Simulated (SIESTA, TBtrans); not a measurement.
# Green-function transport: 13 atomic layers of AlAs(001), As-terminated, between Pt(100) leads (relaxed at zero bias, lead layers held), part 2 of 2

Which level of theory is enough for the transmission of 13 atomic layers of AlAs(001), As-terminated, between Pt(100) leads (relaxed at zero bias, lead layers held)? The current runs along the third cell vector; the first and last atoms are layers of the leads.

SIESTA 5.4.2 and TBtrans 5.4.2; PBE, numerical atomic orbitals (DZP), PseudoDojo norm-conserving files converted to PSML; other levels are named step by step (the session's first sound run).

So far, conductance (G₀): step 5 (T(E) at 0 V, case PBE, DZP, periodic) 0.00213. Also open channels of the lead: step 5 4.12.

### Step 6. Self-consistent junction, 0 V, case basis SZP

This step: PBE, numerical atomic orbitals (SZP), PseudoDojo norm-conserving files converted to PSML; periodic run of the junction (SIESTA 5.4.2).

Changed here: basis SZP. A smaller basis is cheaper as a rule and a larger one more complete; the conductance shows what that is worth. The electrode was run again at this level first.

DEV.fdf

```
SystemLabel DEV
NumberOfAtoms 39
NumberOfSpecies 3
%block ChemicalSpeciesLabel
  1 78 Pt
  2 33 As
  3 13 Al
%endblock ChemicalSpeciesLabel
LatticeConstant 1.0 Ang
%block LatticeVectors
  3.970000 0.000000 0.000000
  0.000000 3.970000 0.000000
  0.000000 0.000000 44.772653
%endblock LatticeVectors
AtomicCoordinatesFormat Ang
%block AtomicCoordinatesAndAtomicSpecies
  0.000000 0.000000 0.992500 1
  1.985000 1.985000 0.992500 1
  1.985000 0.000000 2.977500 1
  0.000000 1.985000 2.977500 1
  0.000000 0.000000 4.962500 1
  1.985000 1.985000 4.962500 1
  1.985000 0.000000 6.947500 1
  0.000000 1.985000 6.947500 1
  0.000000 -0.000000 8.957172 1
  1.985000 1.985000 8.901261 1
  1.985000 0.000000 10.863783 1
  0.000000 1.985000 11.021444 1
  -0.000000 0.000000 12.610346 2
  1.985000 0.000000 14.091992 3
  1.985000 1.985000 15.548486 2
  0.000000 1.985000 17.016815 3
  -0.000000 -0.000000 18.477160 2
  1.985000 -0.000000 19.936164 3
  1.985000 1.985000 21.394086 2
  -0.000000 1.985000 22.851859 3
  0.000000 0.000000 24.311000 2
  1.985000 0.000000 25.771186 3
  1.985000 1.985000 27.239599 2
  0.000000 1.985000 28.695956 3
  0.000000 0.000000 30.177688 2
  1.985000 -0.000000 31.768031 1
  0.000000 1.985000 31.926577 1
  0.000000 0.000000 33.836434 1
  1.985000 1.985000 33.893010 1
  1.985000 0.000000 35.858848 1
  0.000000 1.985000 35.839665 1
  0.000000 0.000000 37.825153 1
  1.985000 1.985000 37.825153 1
  1.985000 0.000000 39.810153 1
  0.000000 1.985000 39.810153 1
  0.000000 0.000000 41.795153 1
  1.985000 1.985000 41.795153 1
  1.985000 0.000000 43.780153 1
  0.000000 1.985000 43.780153 1
%endblock AtomicCoordinatesAndAtomicSpecies
XC.Functional GGA
XC.Authors PBE
PAO.BasisSize SZP
PAO.EnergyShift 0.01 Ry
PAO.SplitNorm 0.15
Mesh.Cutoff 300 Ry
ElectronicTemperature 300 K
Spin non-polarized
MaxSCFIterations 200
SCF.MustConverge true
SCF.DM.Tolerance 0.0001
SCF.H.Tolerance 0.001 eV
SCF.Mixer.Method Pulay
SCF.Mixer.Weight 0.05
SCF.Mixer.History 10
WriteMullikenPop 1
%block kgrid.MonkhorstPack
  8 0 0 0.0
  0 8 0 0.0
  0 0 2 0.0
%endblock kgrid.MonkhorstPack
%block TS.Elecs
  Left
  Right
%endblock TS.Elecs
%block TS.Elec.Left
  HS ELEC.TSHS
  DM-init bulk
  chemical-potential Left
  semi-inf-direction -A3
  electrode-position 1
  bulk true
  Eta 0.0001 eV
  Out-of-core true
  tbt.Out-of-core false
%endblock TS.Elec.Left
%block TS.Elec.Right
  HS ELEC.TSHS
  DM-init bulk
  chemical-potential Right
  semi-inf-direction +A3
  electrode-position end -1
  bulk true
  Eta 0.0001 eV
  Out-of-core true
  tbt.Out-of-core false
%endblock TS.Elec.Right
%block TS.ChemPots
  Left
  Right
%endblock TS.ChemPots
%block TS.ChemPot.Left
  mu V/2
  contour.eq
    begin
      C-Left
      T-Left
    end
%endblock TS.ChemPot.Left
%block TS.Contour.C-Left
  part circle
  from -120.0 eV + V/2 to -10 kT + V/2
  points 40
  method g-legendre
%endblock TS.Contour.C-Left
%block TS.Contour.T-Left
  part tail
  from prev to inf
  points 10
  method g-fermi
%endblock TS.Contour.T-Left
%block TS.ChemPot.Right
  mu -V/2
  contour.eq
    begin
      C-Right
      T-Right
    end
%endblock TS.ChemPot.Right
%block TS.Contour.C-Right
  part circle
  from -120.0 eV - V/2 to -10 kT - V/2
  points 40
  method g-legendre
%endblock TS.Contour.C-Right
%block TS.Contour.T-Right
  part tail
  from prev to inf
  points 10
  method g-fermi
%endblock TS.Contour.T-Right
TS.Elecs.Neglect.Principal true
TS.Contours.Eq.Pole 2.5 eV
%block TS.Contours.nEq
  neq
%endblock TS.Contours.nEq
%block TS.Contour.nEq.neq
  part line
  from -|V|/2 - 5 kT to |V|/2 + 5 kT
  delta 0.02 eV
  method mid-rule
%endblock TS.Contour.nEq.neq
Diag.ParallelOverK true
SaveElectrostaticPotential true
DM.UseSaveDM true
SolutionMethod diagon
TS.HS.Save true
```

Started as:

```sh
OMP_NUM_THREADS=1 mpirun -n 4 siesta DEV.fdf > szp.scf0.out
```

Wall time 6.1 min (4 MPI ranks of Arm Neoverse V2, shared host); peak memory 1.4 GiB.

Numbers from this step:

| Item | Value |
| --- | --- |
| free energy | -112933.5985 eV |
| Fermi energy | -2.839 eV |
| orbitals | 490 |
| lead step | 0.002412 eV |

Counted from each run's Fermi level, the end layer's on-site energies lie 0.0024 eV from those of the bulk electrode, a small step on average. The largest force on an atom between the electrode layers is 0.32 eV/Å.

### Step 7. T(E) at 0 V, case basis SZP

This step: PBE, numerical atomic orbitals (SZP), PseudoDojo norm-conserving files converted to PSML; Hamiltonian of the periodic cell between leads' self-energies (TBtrans 5.4.2).

TBT.fdf

```
TS.Voltage 0 eV
TBT.HS DEV.TSHS
%block TBT.k
  14 0 0 0.0
  0 14 0 0.0
  0 0 1 0.0
%endblock TBT.k
%block TBT.Contour.line
  from -1.02 eV to 1.02 eV
  delta 0.04 eV
  method mid-rule
%endblock TBT.Contour.line
TBT.T.Bulk true
TBT.DOS.Gf true
TBT.T.Eig 0
TBT.Elecs.Eta 0.0001 eV
%include DEV.fdf
```

Started as:

```sh
OMP_NUM_THREADS=1 mpirun -n 4 tbtrans TBT.fdf > szp.tbt0.out
```

It took 2.4 min on 4 MPI ranks; peak memory 0.21 GiB.

Numbers from this step:

| Property | Result |
| --- | --- |
| transmission at the Fermi level | 0.002969 |
| open channels of the lead | 4.175 |
| conductance | 0.002189 G₀ |
| conductance per area | 1.08e12 S/m² |

One spin. The transmission by energy, zero at the Fermi level:

energy (eV), transmission and a bar:
```
   -1.000     0.0031 #
   -0.920     0.0022 #
   -0.880     0.0019 
   -0.800     0.0015 
   -0.720     0.0014 
   -0.640     0.0014 
   -0.600     0.0013 
   -0.520     0.0013 
   -0.440     0.0013 
   -0.360     0.0014 
   -0.320     0.0017 
   -0.240     0.0017 
   -0.160     0.0016 
   -0.120     0.0024 #
   -0.040     0.0017 
    0.000     0.0030 #
    0.040     0.0017 
    0.120     0.0018 
    0.160     0.0203 ##########
    0.240     0.0105 #####
    0.320     0.0033 #
    0.360     0.0028 #
    0.440     0.0027 #
    0.520     0.0033 #
    0.600     0.0049 ##
    0.640     0.0132 ######
    0.720     0.0134 #######
    0.800     0.0402 #####################
    0.880     0.0310 ################
    0.920     0.0396 #####################
    0.960     0.0565 ##############################
    1.000     0.0420 ######################
```

The conductance is 0.00219 G0, 2.7 % over that of the case PBE, DZP, periodic. That is a thermal mean; T at the Fermi level itself gives 0.00297 G0, and T(E) is not smooth near it. Per area that is a resistance of 0.929 Ω µm².

### Step 8. The ladder of levels

This step: transmission of one junction over levels of basis, functional and code, with cost (SIESTA post-processed).

The levels are set side by side. They share one geometry, unless a row names other leads, so they differ by the settings that each row names.

Times from shared hosts. Ladder, by row:

| level | program | T at E_F, sum over listed spins | conductance (G0) | r.m.s. of T(E) from the first row | core-minutes, all zero-bias steps |
| --- | --- | --- | --- | --- | --- |
| PBE, DZP, periodic | TBtrans | 0.002659 | 0.002131 | 0 | 87.24 |
| basis SZP | TBtrans | 0.002969 | 0.002189 | 0.007142 | 34.78 |

1e-10 stands for smaller values and for energies where a level's lead has no channel. Transmission against energy, zero at the Fermi level:

| energy (eV) | PBE, DZP, periodic | basis SZP |
| --- | --- | --- |
| -1.000 | 0.00307 | 0.00307 |
| -0.920 | 0.00219 | 0.00223 |
| -0.880 | 0.00185 | 0.00193 |
| -0.800 | 0.00151 | 0.00154 |
| -0.720 | 0.00134 | 0.00136 |
| -0.640 | 0.00134 | 0.00137 |
| -0.600 | 0.00128 | 0.00131 |
| -0.520 | 0.00126 | 0.00131 |
| -0.440 | 0.00128 | 0.00131 |
| -0.360 | 0.00141 | 0.00144 |
| -0.320 | 0.00166 | 0.00169 |
| -0.240 | 0.00180 | 0.00173 |
| -0.160 | 0.00174 | 0.00164 |
| -0.120 | 0.00190 | 0.00240 |
| -0.040 | 0.00173 | 0.00173 |
| 0.000 | 0.00266 | 0.00297 |
| 0.040 | 0.00183 | 0.00169 |
| 0.120 | 0.00207 | 0.00184 |
| 0.160 | 0.00598 | 0.0203 |
| 0.240 | 0.00494 | 0.0105 |
| 0.320 | 0.00415 | 0.00332 |
| 0.360 | 0.00365 | 0.00276 |
| 0.440 | 0.00389 | 0.00275 |
| 0.520 | 0.00552 | 0.00330 |
| 0.600 | 0.0122 | 0.00487 |
| 0.640 | 0.0159 | 0.0132 |
| 0.720 | 0.0344 | 0.0134 |
| 0.800 | 0.0394 | 0.0402 |
| 0.880 | 0.0541 | 0.0310 |
| 0.920 | 0.0400 | 0.0396 |
| 1.000 | 0.0288 | 0.0420 |

### Step 9. Outcome

```yaml
conductance_pbe_dzp_periodic: 0.00213 G₀
conductance_basis_szp: 0.00219 G₀
largest_force_component_left_on_a_free_atom_in_the_relaxation_shown_at_its_settings: 0.0902 eV/Å
```

What this shows: The conductance is 0.00213 G0 by PBE, DZP, periodic and spans 0.00213 (PBE, DZP, periodic) to 0.00219 G0 (basis SZP) over the 2 levels of the ladder counted here; side tests aren't counted. So the choice hardly matters here. In the case PBE, DZP, periodic the junction passes 0.052 % of what the lead's channels allow, which is tunnelling. Among rungs that give a conductance the cost spans 35 to 87 core-minutes on shared hosts, where costs within about 30 % count as alike and the number of cycles enters too; among the ladder's rungs the cheapest within 10 % of the conductance by PBE, DZP, periodic is basis SZP, a match at the Fermi level that need not hold over the whole curve. In the case basis SZP T(E) doesn't run one way near the Fermi level; it lies from 0.0017 to 0.0030 within 0.08 eV. The transverse mesh and the energy step were not refined, so the conductance is not shown to be converged. The barrier is strained to the lead's lattice, with one termination and registry; semilocal functionals give it too small a gap. Spin-orbit coupling is left out. Of the session's 8 records, 1 is not shown: repeated electrode runs and relaxations, cycles of the same form as earlier ones, some side tests of settings, or summaries that rest on unsound runs.

[Logs are printed without paths, hosts, clocks, repeated set-up lines and the standing remarks that a program may print on its own settings, such as how far it seeks lower states.]

[Hosts, paths, dates, database ids (printed as entryN), source tags and the programs' standing remarks are cut or masked in the printed files.]
